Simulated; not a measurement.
# CdS monolayer: modes against uniaxial strain along the armchair direction, normal to a, with the width clamped, part 3 of 3

Wanted: the shifts of the zone-centre modes of CdS monolayer with strain.

DFT PBE, scalar-relativistic, plane waves, PAW; PAW set soft_1.

So far, highest optical mode at the zone centre (no LO-TO term) (cm⁻¹): step 4 (modes at rest) 289; step 6 (strain 5 %) 248.

## Step 7: Relaxation of a member: uniaxial strain of -3 % along the armchair direction, normal to a, with the width clamped

The cell takes a uniaxial strain of -3 % along the armchair direction, normal to a, with the width clamped. The cell is held, and the atoms relax in it.

File input.yaml:

```yaml
crystal:
  lattice:
    - [4.2501498153, 0.0, 0.0]
    - [-2.1250749077, 3.5703155786, 0.0]
    - [0.0, 0.0, 23.8]
  atoms:
    - { symbol: Cd, position: [0.3316585877, 0.6633171754, 0.4201680672] }
    - { symbol: S, position: [0.6683414123, 0.3366828246, 0.4201680672] }
  periodic: [true, true, false]
kpoints:
  mp_grid: { grid: [9, 9, 1] }
hamiltonian:
  xc: pbe
  pseudopotentials: { kind: paw, paw: { folder: soft_1 } }
scf:
  occupations: { method: fixed }
output:
  forces: true
  stress: true
  eigenvalues: true
relax:
  adjacent_minimum: "off"
  f_tol: 0.001
  max_steps: 60
```

Launch:

```bash
dft run input.yaml --threads 4 --pin off --max-ram 16384MiB --backend cpu --events-out ev --progress --plain --runs-dir out
```

Numbers of over 12 decimals in the logs are rounded to 6 here.

What it wrote:

```text
[...]
Crystal: 2 atoms, lattice volume = 361.150 Å³
Basis set: ecut = 420 eV, 6995 PW (Γ), exchange–correlation on 60×60×320 points (8 copies of the dense FFT grid, shifted against one another)
Bands: 17, of which v1, the nominal top of the filled ones, is band 13 counted from 1 (12 counted from 0)
Symmetry: 4 space group operations
[...]
--- Relaxed structure (4 steps of the walk, 4 accepted, 0 SCFs on fresh bases) ---
  F+E_penalty+E_count = -9157.38324735 eV   max|allowed force component| = 6.300e-4 eV/Å
  cell:  # Å, volume = 361.1502 Å³
    - [4.2501498153, 2.976030274859067e-11, 0.0]
    - [-2.125074907675, 3.570316, 0.0]
    - [0.0, 0.0, 23.8]
  atoms:
    - { symbol: Cd, position: [0.330733, 0.661467, 0.420168] }
    - { symbol: S, position: [0.669267, 0.338533, 0.420168] }
[key lines of the parts left out:]
SCF converged after 4 iterations
Free energy (F): -9157.383247 eV
Fermi energy:    -5.569908 eV
P = ½ c Tr σ = 1.2003 N/m
```

Wall time 15 s (4 threads of Arm Neoverse V1, shared host); peak memory 0.65 GiB; 59 s of CPU time.

Step by step:

```tsv
step	energy less that of the first step (eV)	largest force component (eV/Å)
1	0.0000	0.1203
2	-0.0007	0.0419
3	-0.0008	0.0006
4	-0.0008	0.0006
```

Forces are held to the 4 operations that the run works with; a distortion that breaks them can't arise in this run.

Final coordinates:

```xyz
2
Lattice="4.2501 0.0000 0.0000 -2.1251 3.5703 0.0000 0.0000 0.0000 23.8000" Properties=species:S:1:pos:R:3
Cd    0.0000    2.3616   10.0000
S     2.1251    1.2087   10.0000
```

Numbers from this step:

| Quantity | Value |
| --- | --- |
| gap on the k-mesh | 1.623 eV |
| area per atom | 7.587 Å² |

The largest force component left is 0.63 meV/Å.

## Step 8: Zone-centre modes of the member: uniaxial strain of -3 % along the armchair direction, normal to a, with the width clamped

The zone-centre modes follow for uniaxial strain of -3 % along the armchair direction, normal to a, with the width clamped.

input.yaml, the sections that differ from step 7:

```yaml
crystal:
  lattice:
    - [4.2501498153, 0.0, 0.0]
    - [-2.1250749077, 3.5703155786, 0.0]
    - [0.0, 0.0, 23.8]
  atoms:
    - { symbol: Cd, position: [0.330733271, 0.661466542, 0.4201680672] }
    - { symbol: S, position: [0.669266729, 0.338533458, 0.4201680672] }
  periodic: [true, true, false]
output:
  eigenvalues: true
phonons:
  method: dfpt
# kpoints, hamiltonian, scf: as in step 7
# relax: removed
```

What it wrote:

```text
[...]
Crystal: 2 atoms, lattice volume = 361.150 Å³
Basis set: ecut = 420 eV, 6995 PW (Γ), exchange–correlation on 60×60×320 points (8 copies of the dense FFT grid, shifted against one another)
Bands: 17, of which v1, the nominal top of the filled ones, is band 13 counted from 1 (12 counted from 0)
Symmetry: 4 space group operations
[...]
k-point 2: bands = [... 9 lower, -12.5921, -7.5214, -6.6719, -6.4412, -2.4599, -0.5412 (-0.5413°), 0.0691, 0.8952]
  k-point 24: bands = [... 9 lower, -12.5069, -8.8914, -7.4550, -6.1605, -0.8882, -0.8823, 0.8521, 1.6442]
  ° read free of the cell's end (the report's vacuum.weakly_bound_levels)
[...]
ASR residual: 5.811e-5 → 0.000e0 eV/Å²; symmetrization residual: 8.215e-6 eV/Å²
[...]
ASR residual per site (eV/Å²): 4.32e-5 5.81e-5
  Γ frequencies (cm⁻¹): 0.00 0.00 0.00 27.09 310.43 318.33
[...]
[key lines of the parts left out:]
SCF converged after 10 iterations
Free energy (F): -9157.383247 eV
Fermi energy:    -5.569906 eV
```

It took 28 s on 4 threads; peak memory 0.99 GiB.

This step gave:

```yaml
sum_rule_residual_before_enforcement: 5.81e-5 eV/Å²
highest_optical_mode_at_the_zone_centre_no_lo_to_term: 318.3 cm⁻¹
lowest_optical_zone_centre_mode: 27.09 cm⁻¹
```

Without the LO-TO term. Patterns of degenerate modes are one choice out of their space. The modes at Γ (shares of kinetic energy by element, %):

```tsv
mode	frequency (cm⁻¹)	symmetry	Cd %	S %
1	0.0	acoustic	78	22
2	0.0	acoustic	78	22
3	0.0	acoustic	78	22
4	27.1	B1	22	78
5	310.4	A1	22	78
6	318.3	B2	22	78
```

Displacements in mode 4 (27.1 cm⁻¹), the largest set to 1:
```
Cd1  0.00  0.00 -0.29
S2   0.00  0.00  1.00
```

Displacements in mode 6 (318.3 cm⁻¹), the largest set to 1:
```
Cd1 -0.29  0.00  0.00
S2   1.00  0.00  0.00
```

The lowest optical mode is real, 27.1 cm⁻¹, and the highest lies at 318.3 cm⁻¹.

For the highest optical mode at the zone centre (no LO-TO term), step 4 gave 289 cm⁻¹; this run, with strain -3 %, gives 318 cm⁻¹ (+10 %).

## Step 9: The series together

The members are set side by side, also those not shown above.

Energies are extrapolated to zero smearing, and E0 is that at rest; the cell is clamped and the atoms are relaxed. State of the crystal along the series:

```tsv
strain (%)	E - E0 (meV/atom)	gap on mesh (eV)
-3	10.32	1.623
-2	4.542	1.629
-1	1.126	1.632
0	0	1.632
1	1.091	1.566
2	4.323	1.5
3	9.61	1.435
4	16.87	1.37
5	26.01	1.305
```

Optical modes are counted from below at rest and tracked from member to member by their patterns, and modes that stay within 0.3 cm⁻¹ of each other stand once; labels, where given, are those at rest, then, where named, those of the strained cell; the cell is clamped and the atoms are relaxed. Optical modes along the series:

```tsv
strain (%)	optical mode 1 A2'' (cm⁻¹)	optical mode 2 E' single part (cm⁻¹)	optical mode 3 E' to A1 single part (cm⁻¹)
-3	27.09	318.3	310.4
-2	41.25	308	303.6
-1	51.01	298.1	296.3
0	58.64	288.7	288.7
1	64.89	279.7	280.8
2	70.15	271.1	272.6
3	74.64	263	264
4	78.49	255.4	255.1
5	81.82	248.2	245.9
```

Value and slope at zero strain of a cubic (a lower polynomial where under five rows exist) through the rows within 2 % of rest. Slopes at rest:

```tsv
mode	frequency (cm⁻¹)	shift per percent of strain (cm⁻¹)
optical mode 1 A2''	58.7	6.85
optical mode 2 E' single part	288.7	-9.23
optical mode 3 E' to A1 single part	288.7	-7.74
```

## Step 10: Results

* members: 9
* highest optical mode at the zone centre (no LO-TO term), at rest: 288.7 cm⁻¹
* optical mode 1 A2'', shift per percent: 6.85 cm⁻¹
* optical mode 2 E' single part, shift per percent: -9.23 cm⁻¹
* optical mode 3 E' to A1 single part, shift per percent: -7.74 cm⁻¹

What this shows: The strain lowers the symmetry: the level at 288.7 cm⁻¹ splits, into 248.2 and 245.9 cm⁻¹ at +5 %. Within 2 % of rest optical mode 1 A2'' bends away from a straight line, so a single slope holds only near rest. The fastest shift in the table of slopes is -9.2 cm⁻¹ for each percent (optical mode 2 E' single part). The width is clamped, so the contraction across the strain that a free sheet shows is left out. These are harmonic frequencies at zero temperature: anharmonic shifts, linewidths and thermal expansion are left out. The starting cell was built on a prototype and not taken from a measurement. Only the zone centre was solved, so an instability at another wavevector cannot show here. In a sheet the LO-TO splitting vanishes at the zone centre, so no such term is missing here.

[Logs are printed without paths, hosts, clocks, repeated set-up lines and the standing remarks that a program may print on its own settings, such as how far it seeks lower states.]

[Hosts, paths, dates, database ids (printed as entryN), source tags and the programs' standing remarks are cut or masked in the printed files.]
